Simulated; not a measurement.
# Simulated STM of Cu(111)-(2x1)-Pb surface alloy, part 2 of 3

Wanted: filled- and empty-state images of Cu(111)-(2x1)-Pb surface alloy.

Plane-wave DFT, PBE, built-in PAW (the session's first sound run).

So far, work function, upper face (eV): step 2 (relaxing the slab) 3.69.

## Step 3: Images and spectra

This step: plane-wave DFT, PBE, built-in PAW; Tersoff-Hamann images.

In the Tersoff-Hamann model the current follows the density of the states between the Fermi level and the bias, at the tip's place. That density is a faint tail, so the mesh is dense, empty bands are added and converged tightly, and narrow windows give the spectrum.

input.yaml reads:

```yaml
crystal:
  lattice:
    - [5.1053109602, 0.0, 0.0]
    - [1.27632774, 2.2106644929, 0.0]
    - [0.0, 0.0, 23.7767034153]
  atoms:
    - { symbol: Cu, position: [0.0, 0.0, 0.3574927883] }
    - { symbol: Cu, position: [0.5, 0.0, 0.3574927883] }
    - { symbol: Cu, position: [0.16666667, 0.33333333, 0.4451514698] }
    - { symbol: Cu, position: [0.66666667, 0.33333333, 0.4451514698] }
    - { symbol: Cu, position: [0.3394790301, 0.6605209699, 0.5349270999] }
    - { symbol: Cu, position: [0.8340595522, 0.6659404478, 0.5314934946] }
    - { symbol: Cu, position: [-0.016934231, 0.016934231, 0.6168003986] }
    - { symbol: Pb, position: [0.4840705367, 0.0159294633, 0.673328258] }
kpoints:
  mp_grid: { grid: [12, 30, 1] }
hamiltonian:
  xc: pbe
scf:
  occupations: { method: fermi_dirac, width: 0.05 }
  convergence: { dr2_threshold: 1.0e-09 }
  n_extra_bands: 18
efield:
  axis: 3
  dipole_correction: true
  ramp_position: 0.97
  ramp_width: 0.06
output:
  band_densities:
    - { e_range: [-0.05, 0] }
    - { e_range: [-0.4, 0] }
    - { e_range: [-1.2, 0] }
    - { e_range: [0, 0.05] }
    - { e_range: [0, 0.4] }
    - { e_range: [0, 1.2] }
    - { e_range: [-2.0, -1.8] }
    - { e_range: [-1.8, -1.6] }
    - { e_range: [-1.6, -1.4] }
    - { e_range: [-1.4, -1.2] }
    - { e_range: [-1.2, -1.0] }
    - { e_range: [-1.0, -0.8] }
    - { e_range: [-0.8, -0.6] }
    - { e_range: [-0.6, -0.4] }
    - { e_range: [-0.4, -0.2] }
    - { e_range: [-0.2, 0.0] }
    - { e_range: [0.0, 0.2] }
    - { e_range: [0.2, 0.4] }
    - { e_range: [0.4, 0.6] }
    - { e_range: [0.6, 0.8] }
    - { e_range: [0.8, 1.0] }
    - { e_range: [1.0, 1.2] }
    - { e_range: [1.2, 1.4] }
    - { e_range: [1.4, 1.6] }
    - { e_range: [1.6, 1.8] }
    - { e_range: [1.8, 2.0] }
  band_residual_tolerance: 0.0001
  dos: { projected: true, e_range: [-5, 4] }
  write_potential: true
  write_density: true
  volumetric_format: npy
```

The run is started by

```console
$ dft run input.yaml --threads 4 --pin off --max-ram 6144MiB --backend cpu --events-out ev --progress --plain --runs-dir out
```

Numbers of over 12 decimals in the logs are rounded to 6 here.

What it wrote:

```text
Warning: crystal.symmetry: narrowed to the stabiliser of the k-point mesh — unitary ops 2 → 1; excluded 1 operation that carries a point of the 12×30×1 mesh (shift [0, 0, 0]) off the mesh (the run samples exactly the mesh kpoints.mp_grid names, as under crystal.symmetry.detect: false, and its converged state has the mesh's symmetry, not the crystal's; ε∞, the Born charges and the force constants of a linear response (`dielectric:` by the response, `phonons.method: dfpt`) are averaged over those of the crystal's operations that the state keeps within a tolerance, where `mesh_tensors`, `unaveraged_element` or `gamma_mean_max_change_ev_ang2` stands beside them; [rest of the remark cut]
[...]
Crystal: 8 atoms, lattice volume = 268.347 Å³
Basis set: ecut = 420 eV, 5317 PW (Γ)
Bands: 92, of which v1, the nominal top of the filled ones, is band 74 counted from 1 (73 counted from 0)
Symmetry: 1 space group operations
k-points: 182 of 360 (time reversal used)
[...]
SCF iter   1: F=—  HF=-58279.884282 eV  |F-HF|=—  |Δ(HF+E_count)|=         —  Δρ=2.34e-3  dr2=3.68e-2  ethr=1.77e-3  p=0.076 e·Å  D=5.12e-2 V/Å  ΔV_dip=-1.22 eV  dr2_dipole=6.50e-3  V_vac-E_F(+/−)=3.61/4.82 eV  ⟨swp⟩=7.9  Hψ=77059  notcnv=0  defer=1216
[...]
SCF iter  13: F=-58279.888091 eV  HF=-58279.888091 eV  |F-HF|=2.47e-10  |Δ(HF+E_count)|=   7.28e-9  Δρ=3.55e-7  dr2=3.31e-10  ethr=1.00e-12  p=0.074 e·Å  D=4.99e-2 V/Å  ΔV_dip=-1.19 eV  dr2_dipole=4.17e-12  V_vac-E_F(+/−)=3.67/4.85 eV  ⟨swp⟩=16.8  Hψ=83448  notcnv=0
SCF 1 converged in 13 iterations: F = -58279.888091 eV  dr2 = 3.31e-10
[...]
SCF converged after 13 iterations
Free energy (F): -58279.888091 eV
[...]
Internal energy: -58279.861389 eV  (E = F + TS)
E sigma→0 (E₀):  -58279.874740 eV
Entropy (-TS):   -0.026702 eV (-3.338 meV/atom)
Fermi energy:    3.933978 eV
Dipole field:    D = 0.049902 V/Å  (p = 0.074003 e·Å, saw-weighted, corrected)
Work function:   Φ+ = 3.6661 eV   Φ− = 4.8526 eV
[...]
--- Band table (eV; the first three rows and the last of 182) ---
  k-point 0: bands = [... 70 lower, 2.4652, 2.6334, 2.9283, 2.9688, 3.9985, 4.1637, 4.9866, 5.3999, ... 14 higher]
  k-point 1: bands = [... 70 lower, 2.4417, 2.5922, 2.9346, 3.0530, 4.0040, 4.1914, 4.9661, 5.5578, ... 14 higher]
  k-point 2: bands = [... 70 lower, 2.3852, 2.5145, 2.9401, 3.2341, 3.9776, 4.3350, 4.9806, 5.9084, ... 14 higher]
  k-point 181: bands = [... 70 lower, 3.8719, 3.8780, 4.5715, 4.7962, 5.9830, 6.8933, 8.1566, 8.8399, ... 14 higher]
--- Band densities, each state counted as filled ---
  window                                       electrons  max residual (eV)  cut levels
  e_range: [-0.05, 0]                           0.200000             4.3e-6           0
  e_range: [-0.4, 0]                            1.166667             4.3e-6           0
  e_range: [-1.2, 0]                            3.700000             4.3e-6           0
  e_range: [0, 0.05]                            0.211111             5.4e-6           0
  e_range: [0, 0.4]                             1.016667             4.8e-5           0
  e_range: [0, 1.2]                             3.294444             4.9e-5           0
  e_range: [-2, -1.8]                           5.016667             2.8e-6           0
  e_range: [-1.8, -1.6]                         6.327778             3.0e-6           0
  e_range: [-1.6, -1.4]                         4.466667             3.0e-6           0
  e_range: [-1.4, -1.2]                         0.961111             2.9e-6           0
  e_range: [-1.2, -1]                           0.733333             2.6e-6           0
  e_range: [-1, -0.8]                           0.638889             2.9e-6           0
  e_range: [-0.8, -0.6]                         0.511111             2.7e-6           0
  e_range: [-0.6, -0.4]                         0.650000             3.0e-6           0
  e_range: [-0.4, -0.2]                         0.594444             2.9e-6           0
  e_range: [-0.2, 0]                            0.572222             4.3e-6           0
  e_range: [0, 0.2]                             0.627778             4.8e-5           0
  e_range: [0.2, 0.4]                           0.388889             4.6e-5           0
  e_range: [0.4, 0.6]                           0.555556             3.9e-5           0
  e_range: [0.6, 0.8]                           0.577778             4.6e-5           0
  e_range: [0.8, 1]                             0.677778             4.9e-5           0
  e_range: [1, 1.2]                             0.466667             3.5e-5           0
  e_range: [1.2, 1.4]                           0.455556             4.5e-5           0
  e_range: [1.4, 1.6]                           0.294444             4.8e-5           0
  e_range: [1.6, 1.8]                           0.666667             3.2e-5           0
  e_range: [1.8, 2]                             0.527778             4.4e-5           0
```

The job ended after 2.2 min (4 threads of Intel Xeon at 2.60GHz (Ice Lake), shared host; peak memory 4.2 GiB; 8.7 min of CPU time).

This step gave:

- energy at zero smearing: -58279.8747 eV
- work function, upper face: 3.666 eV
- work function, lower face: 4.853 eV
- dipole along the normal: 0.07400 e·Å
- decay constant at -0.05 V: 0.9953 Å⁻¹
- decay constant at -0.4 V: 1.037 Å⁻¹
- decay constant at -1.2 V: 1.069 Å⁻¹
- decay constant at +0.05 V: 1.055 Å⁻¹
- decay constant at +0.4 V: 0.9535 Å⁻¹
- decay constant at +1.2 V: 0.9087 Å⁻¹
- step between the vacuum levels: -1.187 eV

Tip height over the top atom over a1 and a2. Constant current at the density 3.435e-05 e/Å^3, sample bias +0.05 V.

Ten even steps from '0' (2.28 Å) to '9' (3.27 Å):
```
002467899999876420
002467899999876420
002467899999876421
012467899999876431
012467899999876431
013467899999876431
013467899999876431
013567899999876431
013567899998876431
013567899998876421
013567899998876421
013568899998875421
013568899998875420
013568899999875420
013568899999875420
013568899999876420
013567899999876420
012467899999876420
```
Columns: a1 from 0 to 0.944; rows upwards: a2 from 0 to 0.944.

Tip height over the top atom over a1 and a2. Constant current at the density 3.986e-05 e/Å^3, sample bias -0.05 V.

Values in Å, 12 rows by 16 columns, each cell a mean:
```
2.51 2.58 2.71 2.85 2.98 3.08 3.15 3.20 3.22 3.20 3.16 3.09 2.99 2.86 2.72 2.58
2.52 2.58 2.71 2.85 2.97 3.07 3.15 3.19 3.21 3.20 3.16 3.09 3.00 2.87 2.72 2.58
2.53 2.59 2.71 2.85 2.97 3.06 3.14 3.18 3.21 3.20 3.16 3.10 3.00 2.88 2.73 2.60
2.54 2.60 2.72 2.85 2.97 3.06 3.13 3.18 3.20 3.19 3.15 3.09 3.00 2.88 2.74 2.60
2.55 2.61 2.73 2.86 2.98 3.06 3.13 3.17 3.19 3.18 3.15 3.08 3.00 2.88 2.74 2.61
2.55 2.62 2.74 2.87 2.98 3.07 3.13 3.17 3.19 3.17 3.14 3.08 2.99 2.87 2.74 2.61
2.55 2.62 2.75 2.88 2.99 3.08 3.14 3.18 3.19 3.17 3.13 3.07 2.98 2.86 2.73 2.60
2.54 2.61 2.75 2.89 3.00 3.09 3.15 3.19 3.19 3.17 3.13 3.06 2.97 2.86 2.72 2.60
2.53 2.61 2.74 2.88 3.00 3.10 3.16 3.19 3.20 3.18 3.13 3.06 2.97 2.85 2.71 2.59
2.52 2.60 2.74 2.88 3.00 3.10 3.16 3.20 3.21 3.19 3.14 3.07 2.97 2.84 2.71 2.58
2.52 2.59 2.72 2.87 3.00 3.10 3.17 3.21 3.22 3.20 3.15 3.07 2.97 2.85 2.71 2.57
2.51 2.58 2.72 2.86 2.99 3.09 3.16 3.21 3.22 3.20 3.16 3.08 2.98 2.85 2.71 2.57
```
Columns: a1 from 0 to 0.944; rows upwards: a2 from 0 to 0.944.

Tip height over the top atom over a1 and a2. Constant current at the density 5.142e-04 e/Å^3, sample bias -1.2 V.

Ten even steps from '_' (2.52 Å) to '@' (3.22 Å):
```
____::==**##%%@@@@@@@@@@%%##++--..__
__..::==**##%%@@@@@@@@@@%%##++--..__
__..::==**##%%@@@@@@@@@@%%##++--::__
__..::==**##%%@@@@@@@@@@%%##++==::__
__..::==**##%%@@@@@@@@@@%%##++==::__
__..::==**##%%@@@@@@@@%%%%##++==::__
__..--==**##%%%%@@@@@@%%%%##++==::..
__..--==**##%%@@@@@@@@%%%%**++==::..
__..--==**##%%@@@@@@@@%%##**++--::..
__..--++**##%%@@@@@@@@%%##**++--::__
__..--++**##%%@@@@@@@@%%##**++--::__
__..--++**##%%@@@@@@@@%%##**++--..__
__..--++**##%%@@@@@@@@%%##**++--..__
__..--++**##%%@@@@@@@@%%##**++--..__
__..--==**##%%@@@@@@@@%%##**++--..__
__..::==**##%%@@@@@@@@%%%%**++--..__
__..::==**##%%@@@@@@@@@@%%**++--..__
__..::==**##%%@@@@@@@@@@%%**++--..__
```
Columns: a1 from 0 to 0.944; rows upwards: a2 from 0 to 0.944.

Tip height over the top atom over a1 and a2. Constant current at the density 2.125e-05 e/Å^3, sample bias -1.2 V.

Ten even steps from '0' (4.32 Å) to '9' (4.62 Å):
```
002357899998764210
002357899998764210
002356899998764210
002356899998764210
002356899998764210
002356899998764210
002356899998764210
002357899998764210
002357899998764210
002357899998764210
002357899998764210
002357899998764210
002357899998764210
002357899998764210
002357899998764210
002357899998764210
002357899998764210
002357899998764210
```
Columns: a1 from 0 to 0.944; rows upwards: a2 from 0 to 0.944.

Density over a1 and a2. Constant height 4.5 Å over the top atom, sample bias -1.2 V.

Values in units of 1e-5 e/Å³, 12 rows by 16 columns, each cell a mean:
```
1.5 1.6 1.7 1.9 2.2 2.4 2.6 2.7 2.8 2.7 2.5 2.3 2.1 1.8 1.6 1.5
1.5 1.6 1.7 1.9 2.2 2.4 2.6 2.7 2.8 2.7 2.5 2.3 2.1 1.8 1.6 1.5
1.5 1.6 1.7 1.9 2.2 2.4 2.6 2.7 2.8 2.7 2.5 2.3 2.1 1.8 1.7 1.5
1.5 1.6 1.7 1.9 2.2 2.4 2.6 2.7 2.7 2.7 2.5 2.3 2.1 1.8 1.7 1.5
1.5 1.6 1.7 1.9 2.2 2.4 2.6 2.7 2.7 2.7 2.5 2.3 2.1 1.8 1.7 1.5
1.5 1.6 1.8 2.0 2.2 2.4 2.6 2.7 2.7 2.6 2.5 2.3 2.0 1.8 1.7 1.5
1.5 1.6 1.8 2.0 2.2 2.4 2.6 2.7 2.7 2.6 2.5 2.3 2.0 1.8 1.6 1.5
1.5 1.6 1.8 2.0 2.2 2.4 2.6 2.7 2.7 2.6 2.5 2.3 2.0 1.8 1.6 1.5
1.5 1.6 1.8 2.0 2.2 2.4 2.6 2.7 2.7 2.7 2.5 2.3 2.0 1.8 1.6 1.5
1.5 1.6 1.7 2.0 2.2 2.4 2.6 2.7 2.8 2.7 2.5 2.3 2.0 1.8 1.6 1.5
1.5 1.6 1.7 2.0 2.2 2.4 2.6 2.8 2.8 2.7 2.5 2.3 2.0 1.8 1.6 1.5
1.5 1.6 1.7 1.9 2.2 2.4 2.6 2.8 2.8 2.7 2.5 2.3 2.0 1.8 1.6 1.5
```
Columns: a1 from 0 to 0.944; rows upwards: a2 from 0 to 0.944.

Local density of states 4 A over the top atom against energy, zero at the Fermi level; values in e/(Å³ eV):

| energy (eV) | mean over the cell | over Pb (atom 8) | over Cu (atom 7) |
| --- | --- | --- | --- |
| -1.90 | 1.2e-5 | 1.8e-5 | 5.6e-6 |
| -1.70 | 1.7e-5 | 2.7e-5 | 8.1e-6 |
| -1.50 | 2.0e-5 | 3.0e-5 | 1.0e-5 |
| -1.30 | 2.1e-5 | 3.0e-5 | 1.3e-5 |
| -1.10 | 2.0e-5 | 3.2e-5 | 8.6e-6 |
| -0.90 | 4.0e-5 | 5.4e-5 | 2.7e-5 |
| -0.70 | 5.3e-5 | 7.5e-5 | 3.3e-5 |
| -0.50 | 5.0e-5 | 6.8e-5 | 3.4e-5 |
| -0.30 | 7.9e-5 | 1.1e-4 | 5.3e-5 |
| -0.10 | 7.1e-5 | 1.0e-4 | 4.4e-5 |
| -0.03 | 1.1e-4 | 1.5e-4 | 7.9e-5 |
| 0.03 | 8.6e-5 | 1.3e-4 | 4.5e-5 |
| 0.10 | 1.0e-4 | 1.4e-4 | 6.7e-5 |
| 0.30 | 1.3e-4 | 1.6e-4 | 9.7e-5 |
| 0.50 | 1.1e-4 | 1.5e-4 | 8.2e-5 |
| 0.70 | 2.3e-4 | 3.0e-4 | 1.7e-4 |
| 0.90 | 2.2e-4 | 2.9e-4 | 1.6e-4 |
| 1.10 | 1.3e-4 | 1.7e-4 | 9.4e-5 |
| 1.30 | 2.2e-4 | 2.9e-4 | 1.6e-4 |
| 1.50 | 6.3e-5 | 8.2e-5 | 4.6e-5 |
| 1.70 | 3.4e-4 | 4.3e-4 | 2.6e-4 |
| 1.90 | 3.3e-4 | 3.9e-4 | 2.7e-4 |

States from 0 to 0.4 eV. The planar mean of the window's density by height over the top atom:

| height over the top atom (Å) | planar mean of the window's density (e/Å³) |
| --- | --- |
| 1.50 | 0.00372 |
| 1.75 | 0.00260 |
| 2.00 | 0.00175 |
| 2.25 | 0.00114 |
| 2.50 | 7.4e-4 |
| 2.75 | 4.7e-4 |
| 3.00 | 3.0e-4 |
| 3.25 | 1.9e-4 |
| 3.50 | 1.2e-4 |
| 3.75 | 7.4e-5 |
| 4.00 | 4.6e-5 |
| 4.25 | 2.8e-5 |
| 4.50 | 1.8e-5 |
| 4.75 | 1.1e-5 |
| 5.00 | 6.6e-6 |
| 5.25 | 4.0e-6 |
| 5.50 | 2.5e-6 |
| 5.75 | 1.5e-6 |
| 6.00 | 9.1e-7 |
| 6.25 | 5.5e-7 |
| 6.50 | 3.3e-7 |

Projected DOS per atom over height of the atomic layer and energy from the Fermi level. Layers: Cu2 Cu2 Cu2 Cu Pb from below.

Values in states/eV, 22 rows by 5 columns, each cell a mean:
```
0.04 0.05 0.07 0.17 0.45
0.05 0.06 0.10 0.20 0.46
0.07 0.08 0.09 0.19 0.45
0.09 0.09 0.10 0.16 0.47
0.14 0.14 0.14 0.20 0.47
0.16 0.17 0.14 0.13 0.52
0.15 0.18 0.14 0.11 0.40
0.24 0.24 0.20 0.18 0.61
0.22 0.20 0.19 0.15 0.63
0.28 0.24 0.24 0.17 0.55
0.35 0.29 0.30 0.26 0.73
0.32 0.28 0.31 0.22 0.48
0.57 0.38 0.48 0.37 0.59
4.49 3.77 2.93 1.03 0.44
4.44 3.39 4.10 2.30 0.39
3.59 2.52 3.62 4.64 0.38
5.04 3.69 3.30 4.61 0.38
2.28 2.96 3.14 4.76 0.65
1.83 2.11 2.44 4.05 0.63
1.36 2.60 2.30 1.51 0.39
0.71 1.66 1.27 0.74 0.28
0.50 1.07 0.82 0.40 0.18
```
Columns: height of the atomic layer (Å) from 8.5 to 16.0 (not evenly spaced); rows upwards: energy from the Fermi level (eV) from -4.97 to 3.92.

Band density in the ca plane at fractional y = 0.000, with atoms of Cu and Pb within 0.2 Å of it.

Ten steps, logarithmic in the rise over the least value, from '0' (0.00 × 1e-2 Å⁻³) to '9' (3.51 × 1e-2 Å⁻³), each cell a mean:
```
34688412333322233325884211100000000000000000
34455223333222222334542221110000000000000000
23333223333222232323222222211100000000000000
23333222333222333322222333322100000000000000
23344322232222333221223333332110000000000000
23477322333222333211232233333210000000000000
23699412333222332211232344233210000000000000
23588422333222232211232343233210000000000000
23355323333222222211233332332210000000000000
23333223333222222221233333332110000000000000
23333222332222232222223333221100000000000000
33444223333222232222222222111000000000000000
34576323333322233224553221100000000000000000
34699512333322233226984221000000000000000000
```
Columns run along c (16.0 Å, from fractional 0.31 to 0.98 of the cell), rows up along a (5.1 Å). Atoms in or near the plane, at fractional coordinates: Cu at (0.36, 0.00), Cu at (0.36, 0.50), Cu at (0.62, 0.98), Pb at (0.67, 0.48).

Band density in the ca plane at fractional y = 0.000, with atoms of Cu and Pb within 0.2 Å of it.

Ten steps, logarithmic in the rise over the least value, from '0' (0.00 Å⁻³) to '9' (0.18 Å⁻³), each cell a mean:
```
45688422333332333336985321110000000000000000
34444222333333333334553222111000000000000000
33332223333333333333333332221100000000000000
23333223343333333322333333332110000000000000
23333323333333333322234334443210000000000000
23566322332222333222333333443210000000000000
34699522222222333222343444344211000000000000
34688422222222333222343444344211000000000000
23344322232222333222334333443210000000000000
23333222333322333222334434433210000000000000
33333223343322333222333333322110000000000000
34433223333322233233333332221100000000000000
45566322333322233334653322111000000000000000
45799622333332233336995321110000000000000000
```
Columns run along c (16.0 Å, from fractional 0.31 to 0.98 of the cell), rows up along a (5.1 Å). Atoms in or near the plane, at fractional coordinates: Cu at (0.36, 0.00), Cu at (0.36, 0.50), Cu at (0.62, 0.98), Pb at (0.67, 0.48).

Band density in the ca plane at fractional y = 0.000, with atoms of Cu and Pb within 0.2 Å of it.

Ten steps, logarithmic in the rise over the least value, from '0' (0.00 × 1e-1 Å⁻³) to '9' (7.22 × 1e-1 Å⁻³), each cell a mean:
```
24588411222222222226984321100000000000000000
23354212222222222224543221110000000000000000
22222222232222332222322222211000000000000000
22222222333222333222223333221100000000000000
22333222232222232212233333332100000000000000
23476311222222222211232233333210000000000000
34699521222222222111232343233210000000000000
24588411222222222211232343333210000000000000
23354212222222222211233233332110000000000000
22232212232222233222233333332100000000000000
22222222333222333222223333221100000000000000
22333212232222232223322222111000000000000000
23476311222222222224653221110000000000000000
34699511222212222226995321100000000000000000
```
Columns run along c (16.0 Å, from fractional 0.31 to 0.98 of the cell), rows up along a (5.1 Å). Atoms in or near the plane, at fractional coordinates: Cu at (0.36, 0.00), Cu at (0.36, 0.50), Cu at (0.62, 0.98), Pb at (0.67, 0.48).

By hand: a state at energy E under a flat barrier decays with κ = 0.512 √(barrier in eV) Å⁻¹. For the window at +0.05 V the mean barrier is 3.67 − (+0.03) = 3.64 eV, so κ = 0.98 Å⁻¹ for states at the zone centre; the fit gives 1.06 Å⁻¹. It is larger, as for states with momentum along the surface, which decay faster.

Over the biases and setpoints the corrugation runs from 0.24 to 0.99 Å.

[end of part 2 of 3]

[Logs are printed without paths, hosts, clocks, repeated set-up lines and the standing remarks that a program may print on its own settings, such as how far it seeks lower states.]

[Hosts, paths, dates, database ids (printed as entryN), source tags and the programs' standing remarks are cut or masked in the printed files.]
